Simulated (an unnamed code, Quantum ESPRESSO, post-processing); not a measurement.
# 1T-TiSSe, 1 layer in a field-effect set-up, part 4 of 7

How rigid are the bands of 1T-TiSSe, 1 layer under field-effect doping?

Quantum ESPRESSO 7.5; plane-wave DFT, PBE, GBRV ultrasoft pseudopotentials; geometry by the unnamed code with PAW datasets.

So far. Step 3 (Ground state: neutral sheet, no gate): The run needed 20 iterations to bring the estimated error under 1e-07 Ry. Step 6 (Band structure: neutral sheet, no gate): By band count these two levels touch or overlap: there is no gap, and they are no band edges.

## 7. SCF with pw.x: charge -0.0209 e against a gate

gate = .true. adds a charged plate at zgate that balances tot_charge; a barrier (block_1 to block_2, block_height) keeps the electrons off it, and dipfield leaves the far side free of field. Negative tot_charge adds electrons. The total energies that the log prints beside a gate are not used here.

Input file g1.in:

```
&control
  prefix = 'g1'
  outdir = './out'
  pseudo_dir = './pseudo'
  calculation = 'scf'
  tprnfor = .true.
  tefield = .true.
  dipfield = .true.
  gate = .true.
/
&system
  ibrav = 0
  nat = 3
  ntyp = 3
  ecutwfc = 40
  ecutrho = 200
  occupations = 'smearing'
  smearing = 'fd'
  degauss = 0.004
  edir = 3
  emaxpos = 0.217659
  eopreg = 0.01
  eamp = 0.0
  zgate = 0.229659
  block = .true.
  block_1 = 0.150466
  block_2 = 0.308852
  block_height = 2.0
  tot_charge = -0.0209
  nbnd = 18
/
&electrons
  conv_thr = 1e-07
  mixing_beta = 0.4
  electron_maxstep = 120
  mixing_mode = 'local-TF'
  startingpot = 'file'
/
ATOMIC_SPECIES
  Se  78.9710  se_pbe_v1.uspp.F.UPF
  Ti  47.8670  ti_pbe_v1.4.uspp.F.UPF
  S   32.0600  s_pbe_v1.4.uspp.F.UPF
CELL_PARAMETERS angstrom
  3.47705468237144 -0.00000000000000 0.00000000000000
  -1.73852734118572 3.01121768528130 -0.00000000000000
  0.00000000000000 -0.00000000000000 25.25481145020000
ATOMIC_POSITIONS crystal
  Se  0.666666666667 0.333333333333 0.441045863141
  Ti  0.000000000000 -0.000000000000 0.505372885643
  S   0.333333333333 0.666666666667 0.558298424616
K_POINTS automatic
  12 12 1 0 0 0
```

Launch:

```sh
$ cp -r out/g0.save out/g1.save
$ OMP_NUM_THREADS=1 mpirun -n 4 pw.x -nk 4 -in g1.in > g1.out
```

The program printed:

```text
[banner, memory and clock lines left out]
Program PWSCF v.7.5 starts
[citation notice left out]

[...]
Message from routine setup:
[...]
bravais-lattice index     =            0
     lattice parameter (alat)  =       6.5707  a.u.
     unit-cell volume          =    1784.4090 (a.u.)^3
     number of atoms/cell      =            3
     number of atomic types    =            3
     number of electrons       =        24.02
     number of Kohn-Sham states=           18
     kinetic-energy cutoff     =      40.0000  Ry
     charge density cutoff     =     200.0000  Ry
     scf convergence threshold =      1.0E-07
     mixing beta               =       0.4000
     number of iterations used =            8  local-TF  mixing
     Exchange-correlation=  SLA  PW   PBX  PBC
                           (   1   4   3   4   0   0   0)

[...]
PseudoPot. # 1 for Se read from file:
     ./pseudo/se_pbe_v1.uspp.F.UPF
     Pseudo is Ultrasoft + core correction, Zval =  6.0
     Generated by new atomic code, or converted to UPF format
     Using radial grid of  877 points,  6 beta functions with:
                l(1) =   0
                l(2) =   0
                l(3) =   1
                l(4) =   1
                l(5) =   2
                l(6) =   2
     Q(r) pseudized with  8 coefficients,  rinner =    1.300   1.300   1.300
                                                       1.300   1.300

     PseudoPot. # 2 for Ti read from file:
     ./pseudo/ti_pbe_v1.4.uspp.F.UPF
     Pseudo is Ultrasoft + core correction, Zval = 12.0
     Generated by new atomic code, or converted to UPF format
     Using radial grid of  851 points,  6 beta functions with:
                l(1) =   0
                l(2) =   0
                l(3) =   1
                l(4) =   1
                l(5) =   2
                l(6) =   2
     Q(r) pseudized with  6 coefficients,  rinner =    1.000   1.000   1.000
                                                       1.000   1.000

     PseudoPot. # 3 for S  read from file:
     ./pseudo/s_pbe_v1.4.uspp.F.UPF
     Pseudo is Ultrasoft + core correction, Zval =  6.0
     Generated by new atomic code, or converted to UPF format
     Using radial grid of  907 points,  6 beta functions with:
                l(1) =   0
                l(2) =   0
                l(3) =   1
                l(4) =   1
                l(5) =   2
                l(6) =   2
     Q(r) pseudized with  8 coefficients,  rinner =    1.300   1.300   1.300
                                                       1.300   1.300

     atomic species   valence    mass     pseudopotential
     Se                6.00    78.97100     Se( 1.00)
     Ti               12.00    47.86700     Ti( 1.00)
     S                 6.00    32.06000     S ( 1.00)

      6 Sym. Ops. (no inversion) found

                                    s                        frac. trans.

      isym =  1     identity

 cryst.   s( 1) = (     1          0          0      )
                  (     0          1          0      )
                  (     0          0          1      )

 cart.    s( 1) = (  1.0000000  0.0000000  0.0000000 )
                  (  0.0000000  1.0000000  0.0000000 )
                  (  0.0000000  0.0000000  1.0000000 )

      isym =  2     120 deg rotation - cryst. axis [0,0,1]

 cryst.   s( 2) = (     0          1          0      )
                  (    -1         -1          0      )
                  (     0          0          1      )

 cart.    s( 2) = ( -0.5000000 -0.8660254  0.0000000 )
                  (  0.8660254 -0.5000000  0.0000000 )
                  (  0.0000000  0.0000000  1.0000000 )

      isym =  3     120 deg rotation - cryst. axis [0,0,-1]

 cryst.   s( 3) = (    -1         -1          0      )
                  (     1          0          0      )
                  (     0          0          1      )

 cart.    s( 3) = ( -0.5000000  0.8660254  0.0000000 )
                  ( -0.8660254 -0.5000000  0.0000000 )
                  (  0.0000000  0.0000000  1.0000000 )

      isym =  4     inv. 180 deg rotation - cart. axis [1,0,0]

 cryst.   s( 4) = (    -1          0          0      )
                  (     1          1          0      )
                  (     0          0          1      )

 cart.    s( 4) = ( -1.0000000  0.0000000  0.0000000 )
                  (  0.0000000  1.0000000  0.0000000 )
                  (  0.0000000  0.0000000  1.0000000 )

      isym =  5     inv. 180 deg rotation - cryst. axis [0,1,0]

 cryst.   s( 5) = (     1          1          0      )
                  (     0         -1          0      )
                  (     0          0          1      )

 cart.    s( 5) = (  0.5000000  0.8660254  0.0000000 )
                  (  0.8660254 -0.5000000  0.0000000 )
                  (  0.0000000  0.0000000  1.0000000 )

      isym =  6     inv. 180 deg rotation - cryst. axis [1,1,0]

 cryst.   s( 6) = (     0         -1          0      )
                  (    -1          0          0      )
                  (     0          0          1      )

 cart.    s( 6) = (  0.5000000 -0.8660254  0.0000000 )
                  ( -0.8660254 -0.5000000  0.0000000 )
                  (  0.0000000  0.0000000  1.0000000 )

[...]
number of k points=    19  Fermi-Dirac smearing, width (Ry)=  0.0040
[...]
Dense  grid:    85313 G-vectors     FFT dimensions: (  30,  30, 216)

     Smooth grid:    60967 G-vectors     FFT dimensions: (  27,  27, 200)

[...]
Dipole               -0.1538 Ry au,         -0.3908 Debye
[...]
total energy              =    -188.56729838 Ry
     estimated scf accuracy    <       0.00006007 Ry

     iteration #  6     ecut=    40.00 Ry     beta= 0.40
[...]
[...]
------------------
[...]
negative rho (up, down):  6.521E-03 0.000E+00

[...]
Dipole               -0.1485 Ry au,         -0.3776 Debye
[...]
total energy              =    -188.56728008 Ry
     estimated scf accuracy    <       0.00004279 Ry

[...]
iteration # 11     ecut=    40.00 Ry     beta= 0.40
[...]
[...]
------------------
[...]
negative rho (up, down):  5.480E-03 0.000E+00

[...]
Dipole               -0.1791 Ry au,         -0.4552 Debye
[...]
total energy              =    -188.56726338 Ry
     estimated scf accuracy    <       0.00000119 Ry

     iteration # 12     ecut=    40.00 Ry     beta= 0.40
[...]
[...]
------------------
[...]
negative rho (up, down):  5.373E-03 0.000E+00

[...]
Dipole               -0.1799 Ry au,         -0.4573 Debye
[...]
total energy              =    -188.56726364 Ry
     estimated scf accuracy    <       0.00000069 Ry

     iteration # 13     ecut=    40.00 Ry     beta= 0.40
[...]
[...]
------------------
[...]
negative rho (up, down):  5.339E-03 0.000E+00

[...]
Dipole               -0.1800 Ry au,         -0.4575 Debye
[...]
total energy              =    -188.56726366 Ry
     estimated scf accuracy    <       0.00000015 Ry

     iteration # 14     ecut=    40.00 Ry     beta= 0.40
[...]
[...]
------------------
[...]
negative rho (up, down):  5.304E-03 0.000E+00

[...]
Dipole               -0.1807 Ry au,         -0.4594 Debye
[...]
End of self-consistent calculation

          k = 0.0000 0.0000 0.0000 (  7729 PWs)   bands (ev):

   -59.9190 -36.1377 -36.1213 -36.1213 -15.9040 -14.8436  -6.8521  -4.9454
    -4.9454  -3.8110  -1.9094  -1.9094  -1.8148  -1.8148  -1.2300   1.2829
     1.2829   2.4484

     occupation numbers
     1.0000   1.0000   1.0000   1.0000   1.0000   1.0000   1.0000   1.0000
     1.0000   1.0000   0.0043   0.0043   0.0008   0.0008   0.0000   0.0000
     0.0000   0.0000

          k = 0.0000 0.0962 0.0000 (  7697 PWs)   bands (ev):

   -59.9184 -36.1363 -36.1284 -36.1230 -15.8277 -14.8134  -6.7631  -5.2081
    -4.9254  -3.6144  -2.7008  -2.3915  -1.6403  -1.3571  -1.0188   0.9391
     1.2095   2.5794

     occupation numbers
     1.0000   1.0000   1.0000   1.0000   1.0000   1.0000   1.0000   1.0000
     1.0000   1.0000   0.9999   0.9680   0.0000   0.0000   0.0000   0.0000
     0.0000   0.0000

[...]
the Fermi energy is    -2.2060 ev

!    total energy              =    -188.56726362 Ry
     estimated scf accuracy    <       0.00000008 Ry
     smearing contrib. (-TS)   =      -0.00049368 Ry
     internal energy E=F+TS    =    -188.56676994 Ry

     The total energy is F=E-TS. E is the sum of the following terms:
     one-electron contribution =   -1137.77492867 Ry
     hartree contribution      =     568.41704721 Ry
     xc contribution           =     -56.17560264 Ry
     ewald contribution        =     438.54774605 Ry
     electric field correction =       0.00023006 Ry
     gate field correction     =      -1.58126195 Ry

     convergence has been achieved in  14 iterations

     negative rho (up, down):  5.304E-03 0.000E+00

     Forces acting on atoms (cartesian axes, Ry/au):

     atom    1 type  1   force =     0.00000000    0.00000000   -0.00031986
     atom    2 type  2   force =     0.00000000    0.00000000    0.00037251
     atom    3 type  3   force =     0.00000000    0.00000000   -0.00005265
     The non-local contrib.  to forces
     atom    1 type  1   force =     0.00000000    0.00000000    0.22776669
     atom    2 type  2   force =     0.00000000   -0.00000000   -0.03753995
     atom    3 type  3   force =     0.00000000    0.00000000   -0.10835118
     The ionic contribution  to forces
     atom    1 type  1   force =    -0.00000000    0.00000000  -28.14021552
     atom    2 type  2   force =    -0.00000000    0.00000000    0.94881299
     atom    3 type  3   force =     0.00000000   -0.00000000   27.19140253
     The local contribution  to forces
     atom    1 type  1   force =    -0.00000000    0.00000000   27.89575638
     atom    2 type  2   force =    -0.00000000   -0.00000000   -0.98217445
     atom    3 type  3   force =     0.00000000   -0.00000000  -27.11730344
     The core correction contribution to forces
     atom    1 type  1   force =     0.00000000   -0.00000000   -0.02303241
     atom    2 type  2   force =    -0.00000000   -0.00000000    0.00401964
     atom    3 type  3   force =    -0.00000000    0.00000000    0.00521788
     The Hubbard contrib.    to forces
     atom    1 type  1   force =     0.00000000    0.00000000    0.00000000
     atom    2 type  2   force =     0.00000000    0.00000000    0.00000000
     atom    3 type  3   force =     0.00000000    0.00000000    0.00000000
     The SCF correction term to forces
     atom    1 type  1   force =     0.00000000   -0.00000000   -0.00009170
     atom    2 type  2   force =     0.00000000    0.00000000   -0.00099996
     atom    3 type  3   force =     0.00000000    0.00000000   -0.00063170

     Gate contribution to forces:
     atom    1 type  1   force =     0.00000000    0.00000000    0.02432776
     atom    2 type  2   force =     0.00000000    0.00000000    0.03781102
     atom    3 type  3   force =     0.00000000    0.00000000    0.01444431

     Total force =     0.000494     Total SCF correction =     0.001186
     SCF correction compared to forces is large: reduce conv_thr to get better values

[...]
```

Read from the output:

| Item | Value |
| --- | --- |
| Fermi energy | -2.206 eV |

The run needed 14 iterations to bring the estimated error under 1e-07 Ry.

## 8. Density by pp.x

Input file g1.rho.in:

```
&inputpp
  prefix = 'g1'
  outdir = './out'
  filplot = 'g1.rho.dat'
  plot_num = 0
/
```

Launch:

```sh
$ OMP_NUM_THREADS=1 mpirun -n 4 pp.x -in g1.rho.in > g1.rho.out
```

Read from the output:

```
electrons by integration : 24.02 e
```

The density integrates to 24.021 electrons, as the 24.02 of the input ask.

## 9. Electrostatic potential

The potential should show the barrier, the kink at the plate, the step of the dipole correction and a flat far side.

Input file g1.pot.in:

```
&inputpp
  prefix = 'g1'
  outdir = './out'
  filplot = 'g1.pot.dat'
  plot_num = 11
/
```

Launch:

```sh
$ OMP_NUM_THREADS=1 mpirun -n 4 pp.x -in g1.pot.in > g1.pot.out
```

The program printed:

```text
[banner, memory and clock lines left out]
Program POST-PROC v.7.5 starts
[citation notice left out]

[...]
./out/g1.save/

[...]
negative rho (up, down):  5.304E-03 0.000E+00

     Adding external electric field

     Computed dipole along edir(3) :
        Dipole               -0.1807 Ry au,         -0.4594 Debye
        Dipole field         -0.0013 Ry au,

        Potential amp.        0.1203 Ry
        Total length         47.2474 bohr

     Calling punch_plot, plot_num =  11

     Adding external electric field

     Computed dipole along edir(3) :
        Dipole               -0.1807 Ry au,         -0.4594 Debye
        Dipole field         -0.0013 Ry au,

        Potential amp.        0.1203 Ry
        Total length         47.2474 bohr

     Writing data to file  g1.pot.dat
     Message from routine chdens:
     namelist plot not found or invalid, exiting
```

Electrostatic potential energy of an electron, with the sawtooth; zero at the Fermi level. Potential energy, planar mean against z:

```
z (Å)  potential energy, planar mean (eV)
    0                                5.47
    1                                5.47
    2                                5.47
    3                                5.47
    4                                26.1
    5                                32.7
    6                                31.1
    7                                31.5
    8                                4.61
    9                                4.90
   10                                3.65
   11                               -13.0
   12                               -4.25
   13                               -12.2
   14                               -11.1
   15                                2.94
   16                                5.37
   17                                5.47
   18                                5.47
   19                                5.47
   20                                5.47
   21                                5.47
   22                                5.47
   23                                5.47
   24                                5.47
   25                                5.47
```

## 10. Induced charge

Planar mean against z:

z (Å), planar mean (e/Å³) and a bar from the least value:
```
      5.0    0.00000 #####
      5.5    0.00000 #####
      6.0    0.00000 #####
      6.5    0.00000 #####
      7.0   -0.00001 #####
      7.5   -0.00003 ####
      8.0   -0.00002 #####
      8.5    0.00006 ######
      9.0    0.00028 ##########
      9.5    0.00076 ###################
     10.0    0.00134 ##############################
     10.5    0.00100 ########################
     11.0    0.00039 ############
     11.5    0.00031 ###########
     12.0    0.00001 #####
     12.5   -0.00027 
     13.0   -0.00014 ###
     13.5    0.00017 ########
     14.0    0.00005 ######
     14.5    0.00000 #####
     15.0    0.00000 #####
     15.5    0.00000 #####
     16.0    0.00000 #####
     16.5    0.00000 #####
     17.0    0.00000 #####
     17.5    0.00000 #####
     18.0    0.00000 #####
```

The running integral, electrons below z by z:

```
z (Å)  running integral, electrons below z (e/Å²)
  5.5                                     -8.3e-8
  6.0                                     -3.2e-7
  6.5                                     -1.2e-6
  7.0                                     -4.7e-6
  7.5                                     -1.6e-5
  8.0                                     -3.3e-5
  8.5                                     -2.3e-5
  9.0                                      6.6e-5
  9.5                                      3.4e-4
 10.0                                      9.2e-4
 10.5                                     0.00154
 11.0                                     0.00181
 11.5                                     0.00197
 12.0                                     0.00205
 12.5                                     0.00195
 13.0                                     0.00189
 13.5                                     0.00194
 14.0                                     0.00199
 14.5                                     0.00200
 15.0                                     0.00200
 15.5                                     0.00200
 16.0                                     0.00200
 16.5                                     0.00200
 17.0                                     0.00200
 17.5                                     0.00200
 18.0                                     0.00200
 18.5                                     0.00200
 19.0                                     0.00200
 19.5                                     0.00200
 20.0                                     0.00200
 20.5                                     0.00200
 21.0                                     0.00200
 21.5                                     0.00200
 22.0                                     0.00200
 22.5                                     0.00200
 23.0                                     0.00200
 23.5                                     0.00200
 24.0                                     0.00200
 24.5                                     0.00200
 25.0                                     0.00200
```

(Part 4 of 7 ends here.)

[Logs are printed without paths, hosts, clocks, repeated set-up lines and the standing remarks that a program may print on its own settings, such as how far it seeks lower states.]

[Hosts, paths, dates, database ids (printed as entryN), source tags and the programs' standing remarks are cut or masked in the printed files.]

[Maps of the electrostatic potential energy from the unnamed code leave out the sawtooth potential of an applied field or a dipole correction, so their vacuum need not be flat; planar profiles and work functions include it.]
